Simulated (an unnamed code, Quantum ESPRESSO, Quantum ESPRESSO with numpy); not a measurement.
# GeCl2 (invented, fluorite type): band edges in two programs, part 2 of 4

Wanted: the same band-edge quantities of GeCl2 (invented, fluorite type) from two programs at one cell.

Quantum ESPRESSO 7.5 and the unnamed code; DFT LDA, scalar-relativistic, plane waves, PseudoDojo norm-conserving pseudopotentials.

So far. Step 2 (Ground state, Quantum ESPRESSO): At this level the gap is 2.26 eV on the k-mesh of the self-consistent run, which can miss the band edges.

**3. Bands over the whole zone, Quantum ESPRESSO**

Transport needs the bands over the whole zone. They are solved at fixed density on 16×16×16 points, with empty bands.

Contents of nscf.in:

```
&control
  verbosity = 'high'
   calculation = 'nscf'
   prefix = 'x'
   outdir = './tmp'
   pseudo_dir = './pseudo'
/
&system
  nbnd = 23
   ibrav = 0
   nat = 3
   ntyp = 2
   ecutwfc = 78.0
   occupations = 'fixed'
/
&electrons
  diago_full_acc = .true.
  diago_thr_init = 1.0d-9
   conv_thr = 1.0d-12
   mixing_beta = 0.7
   electron_maxstep = 100
/
ATOMIC_SPECIES
 Ge     72.6300  Ge.upf
 Cl     35.4500  Cl.upf
CELL_PARAMETERS angstrom
     0.000000000    3.197587237    3.197587237
     3.197587237    0.000000000    3.197587237
     3.197587237    3.197587237    0.000000000
ATOMIC_POSITIONS crystal
 Ge     0.000000000   0.000000000   0.000000000
 Cl     0.250000000   0.250000000   0.250000000
 Cl     0.750000000   0.750000000   0.750000000
K_POINTS automatic
 16 16 16 0 0 0
```

Run with:

```
OMP_NUM_THREADS=1 mpirun -n 4 pw.x -nk 4 -in nscf.in > nscf.out
```

Log:

```text
[banner, memory and clock lines left out]
Program PWSCF v.7.5

     Atomic positions and unit cell read from directory:
     ./tmp/x.save/

     Message from routine setup:
     using ibrav=0 with symmetry is DISCOURAGED, use correct ibrav instead

     G-vector sticks info

     bravais-lattice index     =            0
     lattice parameter (alat)  =       8.5455  a.u.
     unit-cell volume          =     441.2592 (a.u.)^3
     number of atoms/cell      =            3
     number of atomic types    =            2
     number of electrons       =        28.00
     number of Kohn-Sham states=           23
     kinetic-energy cutoff     =      78.0000  Ry
     charge density cutoff     =     312.0000  Ry
     Exchange-correlation= SLA  PW   NOGX NOGC
                           (   1   4   0   0   0   0   0)

     celldm(1)=   8.545476  celldm(2)=   0.000000  celldm(3)=   0.000000
     celldm(4)=   0.000000  celldm(5)=   0.000000  celldm(6)=   0.000000

     crystal axes: (cart. coord. in units of alat)
               a(1) = (   0.000000   0.707107   0.707107 )
               a(2) = (   0.707107   0.000000   0.707107 )
               a(3) = (   0.707107   0.707107   0.000000 )

     reciprocal axes: (cart. coord. in units 2 pi/alat)
               b(1) = ( -0.707107  0.707107  0.707107 )
               b(2) = (  0.707107 -0.707107  0.707107 )
               b(3) = (  0.707107  0.707107 -0.707107 )

     PseudoPot. # 1 for Ge read from file:
     ./pseudo/Ge.upf
     Pseudo is Norm-conserving + core correction, Zval = 14.0
     Using radial grid of 1524 points,  6 beta functions with:
                l(1) =   0
                l(2) =   0
                l(3) =   1
                l(4) =   1
                l(5) =   2
                l(6) =   2

     PseudoPot. # 2 for Cl read from file:
     ./pseudo/Cl.upf
     Pseudo is Norm-conserving + core correction, Zval =  7.0
     Using radial grid of 1016 points,  6 beta functions with:
                l(1) =   0
                l(2) =   0
                l(3) =   1
                l(4) =   1
                l(5) =   2
                l(6) =   2

     atomic species   valence    mass     pseudopotential
     Ge               14.00    72.63000     Ge( 1.00)
     Cl                7.00    35.45000     Cl( 1.00)

     48 Sym. Ops., with inversion, found

   Cartesian axes

     site n.     atom                  positions (alat units)
         1        Ge     tau(   1) = (   0.0000000   0.0000000   0.0000000  )
         2        Cl     tau(   2) = (   0.3535534   0.3535534   0.3535534  )
         3        Cl     tau(   3) = (   1.0606602   1.0606602   1.0606602  )

   Crystallographic axes

     site n.     atom                  positions (cryst. coord.)
         1        Ge     tau(   1) = (  0.0000000  0.0000000  0.0000000  )
         2        Cl     tau(   2) = (  0.2500000  0.2500000  0.2500000  )
         3        Cl     tau(   3) = (  0.7500000  0.7500000  0.7500000  )

     number of k points=   145
                       cart. coord. in units 2pi/alat
        k(    1) = (   0.0000000   0.0000000   0.0000000), wk =   0.0004883
        k(    2) = (   0.0441942   0.0441942  -0.0441942), wk =   0.0039062
        k(    3) = (   0.0883883   0.0883883  -0.0883883), wk =   0.0039062
        k(    4) = (   0.1325825   0.1325825  -0.1325825), wk =   0.0039062
        k(    5) = (   0.1767767   0.1767767  -0.1767767), wk =   0.0039062
        k(    6) = (   0.2209709   0.2209709  -0.2209709), wk =   0.0039062
        [...]

                       cryst. coord.
        k(    1) = (   0.0000000   0.0000000   0.0000000), wk =   0.0004883
        k(    2) = (   0.0000000   0.0000000   0.0625000), wk =   0.0039062
        k(    3) = (   0.0000000   0.0000000   0.1250000), wk =   0.0039062
        k(    4) = (  -0.0000000  -0.0000000   0.1875000), wk =   0.0039062
        k(    5) = (   0.0000000   0.0000000   0.2500000), wk =   0.0039062
        k(    6) = (   0.0000000   0.0000000   0.3125000), wk =   0.0039062
        [...]

     Dense  grid:    40857 G-vectors     FFT dimensions: (  50,  50,  50)

     The potential is recalculated from file :
     ./tmp/x.save/charge-density

     Starting wfcs are   17 randomized atomic wfcs +    6 random wfcs

     Band Structure Calculation
     Davidson diagonalization with overlap

     Computing kpt #:     1  of    37 on this pool

     Computing kpt #:     2  of    37 on this pool

     Computing kpt #:     3  of    37 on this pool

     Computing kpt #:     4  of    37 on this pool

     Computing kpt #:     5  of    37 on this pool

     Computing kpt #:     6  of    37 on this pool

     Computing kpt #:     7  of    37 on this pool

     Computing kpt #:     8  of    37 on this pool

     Computing kpt #:     9  of    37 on this pool

     Computing kpt #:    10  of    37 on this pool

     Computing kpt #:    11  of    37 on this pool

     Computing kpt #:    12  of    37 on this pool

     Computing kpt #:    13  of    37 on this pool

     Computing kpt #:    14  of    37 on this pool

     Computing kpt #:    15  of    37 on this pool

     Computing kpt #:    16  of    37 on this pool

[...]
Computing kpt #:    30  of    37 on this pool

     Computing kpt #:    31  of    37 on this pool

     Computing kpt #:    32  of    37 on this pool

     Computing kpt #:    33  of    37 on this pool

     Computing kpt #:    34  of    37 on this pool

     Computing kpt #:    35  of    37 on this pool

     Computing kpt #:    36  of    37 on this pool

     Computing kpt #:    37  of    37 on this pool

     ethr =  1.00E-09,  avg # of iterations = 43.0

     End of band structure calculation

          k = 0.0000 0.0000 0.0000 (  5065 PWs)   bands (ev):

   -19.0193 -19.0193 -19.0192 -19.0192 -19.0192 -10.1322  -8.0172   0.1398
     1.9802   1.9802   1.9802   3.3888   3.3888   3.3888   7.6384   7.6384
     7.6384  12.8214  12.8214  13.0942  18.9624  18.9624  18.9624

          k = 0.0442 0.0442-0.0442 (  5065 PWs)   bands (ev):

   -19.0193 -19.0193 -19.0192 -19.0191 -19.0191 -10.1108  -8.0339   0.0273
     1.9308   1.9742   1.9742   3.3649   3.3649   3.5607   7.6640   7.6875
     7.6875  12.8937  12.8937  13.2231  18.5468  18.8737  18.8737

          k = 0.0884 0.0884-0.0884 (  5083 PWs)   bands (ev):

   -19.0194 -19.0193 -19.0193 -19.0189 -19.0189 -10.0474  -8.0842  -0.2700
     1.8667   1.9585   1.9585   3.2961   3.2961   3.9368   7.7687   7.8320
     7.8320  13.1017  13.1017  13.5701  17.7968  18.6044  18.6044

          k = 0.1326 0.1326-0.1326 (  5107 PWs)   bands (ev):

   -19.0197 -19.0194 -19.0194 -19.0187 -19.0187  -9.9441  -8.1678  -0.6603
     1.8506   1.9393   1.9393   3.1909   3.1909   4.3262   8.0119   8.0623
     8.0623  13.4188  13.4188  13.9978  17.1666  18.1789  18.1789

     [... levels at further points cut ...]
          k =-0.7071 0.3536 0.0000 (  5124 PWs)   bands (ev):

   -19.0198 -19.0198 -19.0195 -19.0189 -19.0169  -8.8988  -8.8988  -2.8410
     0.2642   2.1074   2.1074   4.2224   4.5150   4.6075   9.5006   9.5686
     9.5686  12.8954  15.4003  15.4003  15.9490  17.2060  17.2060

     highest occupied, lowest unoccupied level (ev):     5.1106    7.3532

     XML data file, pseudopotentials, collected wavefunctions
```

Hardware: 4 MPI ranks of Arm Neoverse V1, shared host.

Numbers from this step:

```
gap on the band mesh : 2.243 eV
```

**4. Effective masses, Quantum ESPRESSO**

The curvature is taken from levels at small steps around each extremum, in 13 directions and at two step lengths.

bands.in, as its differences from nscf.in of step 3:

```diff
@@ -2,3 +2,3 @@
   verbosity = 'high'
-   calculation = 'nscf'
+   calculation = 'bands'
    prefix = 'x'
@@ -33,3 +33,12 @@
  Cl     0.750000000   0.750000000   0.750000000
-K_POINTS automatic
- 16 16 16 0 0 0
+K_POINTS crystal
+ 159
+   0.000000000  0.210418372  0.210418372 1
+   0.000000000  0.230774844  0.230774844 1
+   0.020356473  0.210418372  0.230774844 1
+   0.020356473  0.230774844  0.210418372 1
+   0.014394200  0.224812572  0.239206771 1
+  -0.014394200  0.224812572  0.210418372 1
+   0.014394200  0.239206771  0.224812572 1
+  -0.014394200  0.210418372  0.224812572 1
+      [... 151 more points cut here ...]
```

Run with:

```
OMP_NUM_THREADS=1 mpirun -n 4 pw.x -nk 4 -in bands.in > bands.out
```

Log:

```text
[banner, memory and clock lines left out]
Program PWSCF v.7.5

     Atomic positions and unit cell read from directory:
     ./tmp/x.save/

     Message from routine setup:
     using ibrav=0 with symmetry is DISCOURAGED, use correct ibrav instead

     G-vector sticks info

     bravais-lattice index     =            0
     lattice parameter (alat)  =       8.5455  a.u.
     unit-cell volume          =     441.2592 (a.u.)^3
     number of atoms/cell      =            3
     number of atomic types    =            2
     number of electrons       =        28.00
     number of Kohn-Sham states=           23
     kinetic-energy cutoff     =      78.0000  Ry
     charge density cutoff     =     312.0000  Ry
     Exchange-correlation= SLA  PW   NOGX NOGC
                           (   1   4   0   0   0   0   0)

     celldm(1)=   8.545476  celldm(2)=   0.000000  celldm(3)=   0.000000
     celldm(4)=   0.000000  celldm(5)=   0.000000  celldm(6)=   0.000000

     crystal axes: (cart. coord. in units of alat)
               a(1) = (   0.000000   0.707107   0.707107 )
               a(2) = (   0.707107   0.000000   0.707107 )
               a(3) = (   0.707107   0.707107   0.000000 )

     reciprocal axes: (cart. coord. in units 2 pi/alat)
               b(1) = ( -0.707107  0.707107  0.707107 )
               b(2) = (  0.707107 -0.707107  0.707107 )
               b(3) = (  0.707107  0.707107 -0.707107 )

     PseudoPot. # 1 for Ge read from file:
     ./pseudo/Ge.upf
     Pseudo is Norm-conserving + core correction, Zval = 14.0
     Using radial grid of 1524 points,  6 beta functions with:
                l(1) =   0
                l(2) =   0
                l(3) =   1
                l(4) =   1
                l(5) =   2
                l(6) =   2

     PseudoPot. # 2 for Cl read from file:
     ./pseudo/Cl.upf
     Pseudo is Norm-conserving + core correction, Zval =  7.0
     Using radial grid of 1016 points,  6 beta functions with:
                l(1) =   0
                l(2) =   0
                l(3) =   1
                l(4) =   1
                l(5) =   2
                l(6) =   2

     atomic species   valence    mass     pseudopotential
     Ge               14.00    72.63000     Ge( 1.00)
     Cl                7.00    35.45000     Cl( 1.00)

     48 Sym. Ops., with inversion, found

   Cartesian axes

     site n.     atom                  positions (alat units)
         1        Ge     tau(   1) = (   0.0000000   0.0000000   0.0000000  )
         2        Cl     tau(   2) = (   0.3535534   0.3535534   0.3535534  )
         3        Cl     tau(   3) = (   1.0606602   1.0606602   1.0606602  )

   Crystallographic axes

     site n.     atom                  positions (cryst. coord.)
         1        Ge     tau(   1) = (  0.0000000  0.0000000  0.0000000  )
         2        Cl     tau(   2) = (  0.2500000  0.2500000  0.2500000  )
         3        Cl     tau(   3) = (  0.7500000  0.7500000  0.7500000  )

     number of k points=   159
                       cart. coord. in units 2pi/alat
        k(    1) = (   0.2975765  -0.0000000   0.0000000), wk =   0.0125786
        k(    2) = (   0.3263649  -0.0000000   0.0000000), wk =   0.0125786
        k(    3) = (   0.2975765   0.0287884   0.0000000), wk =   0.0125786
        k(    4) = (   0.2975765   0.0000000   0.0287884), wk =   0.0125786
        k(    5) = (   0.3179330   0.0203565   0.0000000), wk =   0.0125786
        k(    6) = (   0.3179330  -0.0203565   0.0000000), wk =   0.0125786
        [...]

                       cryst. coord.
        k(    1) = (   0.0000000   0.2104184   0.2104184), wk =   0.0125786
        k(    2) = (  -0.0000000   0.2307748   0.2307748), wk =   0.0125786
        k(    3) = (   0.0203565   0.2104184   0.2307748), wk =   0.0125786
        k(    4) = (   0.0203565   0.2307748   0.2104184), wk =   0.0125786
        k(    5) = (   0.0143942   0.2248126   0.2392068), wk =   0.0125786
        k(    6) = (  -0.0143942   0.2248126   0.2104184), wk =   0.0125786
        [...]

     Dense  grid:    40857 G-vectors     FFT dimensions: (  50,  50,  50)

     The potential is recalculated from file :
     ./tmp/x.save/charge-density

     Starting wfcs are   17 randomized atomic wfcs +    6 random wfcs

     Band Structure Calculation
     Davidson diagonalization with overlap

     Computing kpt #:     1  of    40 on this pool

     Computing kpt #:     2  of    40 on this pool

     Computing kpt #:     3  of    40 on this pool

     Computing kpt #:     4  of    40 on this pool

     Computing kpt #:     5  of    40 on this pool

     Computing kpt #:     6  of    40 on this pool

     Computing kpt #:     7  of    40 on this pool

     Computing kpt #:     8  of    40 on this pool

     Computing kpt #:     9  of    40 on this pool

     Computing kpt #:    10  of    40 on this pool

     Computing kpt #:    11  of    40 on this pool

     Computing kpt #:    12  of    40 on this pool

     Computing kpt #:    13  of    40 on this pool

     Computing kpt #:    14  of    40 on this pool

     Computing kpt #:    15  of    40 on this pool

     Computing kpt #:    16  of    40 on this pool

[...]
Computing kpt #:    33  of    40 on this pool

     Computing kpt #:    34  of    40 on this pool

     Computing kpt #:    35  of    40 on this pool

     Computing kpt #:    36  of    40 on this pool

     Computing kpt #:    37  of    40 on this pool

     Computing kpt #:    38  of    40 on this pool

     Computing kpt #:    39  of    40 on this pool

     Computing kpt #:    40  of    40 on this pool

     ethr =  1.00E-09,  avg # of iterations = 48.9

     End of band structure calculation

          k = 0.2976-0.0000 0.0000 (  5109 PWs)   bands (ev):

   -19.0205 -19.0195 -19.0190 -19.0183 -19.0183  -9.8330  -8.2258  -1.1439
     1.3038   1.3038   2.8904   3.6956   3.8313   3.8313   7.3449   8.7429
     8.7429  13.3509  13.7260  14.6245  17.1834  17.1834  18.4057

          k = 0.3264-0.0000 0.0000 (  5089 PWs)   bands (ev):

   -19.0207 -19.0195 -19.0190 -19.0181 -19.0181  -9.7787  -8.2587  -1.3317
     1.2172   1.2172   3.0537   3.7082   3.8894   3.8894   7.3515   8.9245
     8.9245  13.4544  13.7230  14.8880  17.0142  17.0142  18.5619

          k = 0.2976 0.0288 0.0000 (  5104 PWs)   bands (ev):

   -19.0205 -19.0195 -19.0190 -19.0183 -19.0183  -9.8301  -8.2285  -1.1503
     1.3048   1.3131   2.8848   3.6052   3.8352   3.9082   7.3630   8.7393
     8.7513  13.3624  13.7294  14.6250  17.1586  17.1864  18.4393

          k = 0.2976 0.0000 0.0288 (  5104 PWs)   bands (ev):

   -19.0205 -19.0195 -19.0190 -19.0183 -19.0183  -9.8301  -8.2285  -1.1503
     1.3048   1.3131   2.8848   3.6052   3.8352   3.9082   7.3630   8.7393
     8.7513  13.3624  13.7294  14.6250  17.1586  17.1864  18.4393

     [... levels at further points cut ...]
          k =-0.6739-0.0332-0.0332 (  5139 PWs)   bands (ev):

   -19.0226 -19.0199 -19.0186 -19.0169 -19.0169  -9.2143  -8.5401  -2.8777
     0.5972   0.6052   3.6127   4.3135   4.3459   4.7440   8.0016  10.4087
    10.4347  12.3496  14.8626  15.0559  17.1606  17.1713  17.7091

     XML data file, pseudopotentials, collected wavefunctions
```

Numbers from this step:

- gap: 2.234 eV
- least direct gap at the extrema: 3.184 eV

Principal masses from central differences at 0.008 and 0.03 1/Å; none where several bands meet, where no mass tensor could be fitted or where the gap at the point is too small for a parabola; 0.04 and 0.08 1/Å away from Γ, extrapolated to zero step, since the plane-wave count jumps with k. Band extrema:

```csv
band,point,k1,k2,k3,valleys in the zone,degeneracy,E - E_VBM (eV),direct gap there (eV),m1 (m_e),m2 (m_e),m3 (m_e),DOS mass of one valley (m_e),conductivity mass (m_e),non-parabolicity (1/eV)
conduction,Γ-X 0.42,0,0.2104,0.2104,6,1,2.234,3.514,0.335,0.335,0.926,0.47,0.426,-
valence,L,0,0,-0.5,4,1,0,4.215,0.888,0.888,1.43,1.04,1.02,-
valence,X,0,-0.5,-0.5,3,1,-0.342,3.184,0.404,3.63,3.63,1.75,0.991,-
```

Cartesian directions of the cell. Directional masses, by row:

```csv
band,point,branch from the edge,offset from the edge (eV),m along 100 (m_e),m along 010 (m_e),m along 001 (m_e),m along 110 (m_e),m along 101 (m_e),m along 011 (m_e),m along 111 (m_e)
conduction,Γ-X 0.42,1,0,0.926,0.335,0.335,0.492,0.492,0.335,0.426
valence,L,1,0,1.02,1.02,1.02,1.19,0.889,0.889,0.927
valence,X,1,0,0.404,3.63,3.63,0.727,0.727,3.63,0.991
```

The refined gap is 2.234 eV, 25 meV under the value on the ground-state mesh, which misses an extremum.

**5. Transport from the interpolated bands, Quantum ESPRESSO**

The bands are interpolated by star functions and summed on a fine mesh. With rigid bands and one relaxation time τ, the Seebeck coefficient is free of τ and the conductivities scale with it.

This step: DFT LDA, scalar-relativistic, plane waves, PseudoDojo norm-conserving pseudopotentials (Quantum ESPRESSO with numpy post-processing).

Numbers from this step:

```
hole density-of-states mass at 300 K     : 2.68 m_e, all valleys
electron density-of-states mass at 300 K : 1.64 m_e, all valleys; rough where light
gap used                                 : 2.234 eV
```

Mean of the diagonal. Table of Seebeck coefficient by n-type doping:

| n-type doping (cm^-3) | 300 K (μV/K) | 600 K (μV/K) | 900 K (μV/K) |
| --- | --- | --- | --- |
| 1.0e17 | -736 | -842 | -900 |
| 1.0e18 | -538 | -643 | -702 |
| 3.0e18 | -444 | -549 | -607 |
| 1.0e19 | -342 | -446 | -504 |
| 3.0e19 | -252 | -353 | -410 |
| 1.0e20 | -164 | -255 | -309 |
| 3.0e20 | -103 | -173 | -221 |
| 1.0e21 | -52.2 | -97 | -134 |

Mean of the diagonal. The Seebeck coefficient by p-type doping:

| p-type doping (cm^-3) | 300 K (μV/K) | 600 K (μV/K) | 900 K (μV/K) |
| --- | --- | --- | --- |
| 1.0e17 | 817 | 911 | 971 |
| 1.0e18 | 619 | 713 | 773 |
| 3.0e18 | 524 | 618 | 678 |
| 1.0e19 | 421 | 515 | 574 |
| 3.0e19 | 328 | 421 | 480 |
| 1.0e20 | 230 | 319 | 378 |
| 3.0e20 | 149 | 229 | 286 |
| 1.0e21 | 79.1 | 142 | 193 |

Settings: bands on 16×16×16 points, 940 star functions (5 a point), sums on 99×99×99; no shift of the gap.

The thermal density-of-states mass of electrons, 1.6 mₑ, agrees with 1.6 mₑ from the curvature and the valley count.

(Continued in part 3 of 4.)

[Launcher and loader lines and one remark on files are left out of these logs.]

[Logs are printed without paths, hosts, clocks, repeated set-up lines and the standing remarks that a program may print on its own settings, such as how far it seeks lower states.]

[Hosts, paths, dates, database ids (printed as entryN), source tags and the programs' standing remarks are cut or masked in the printed files.]
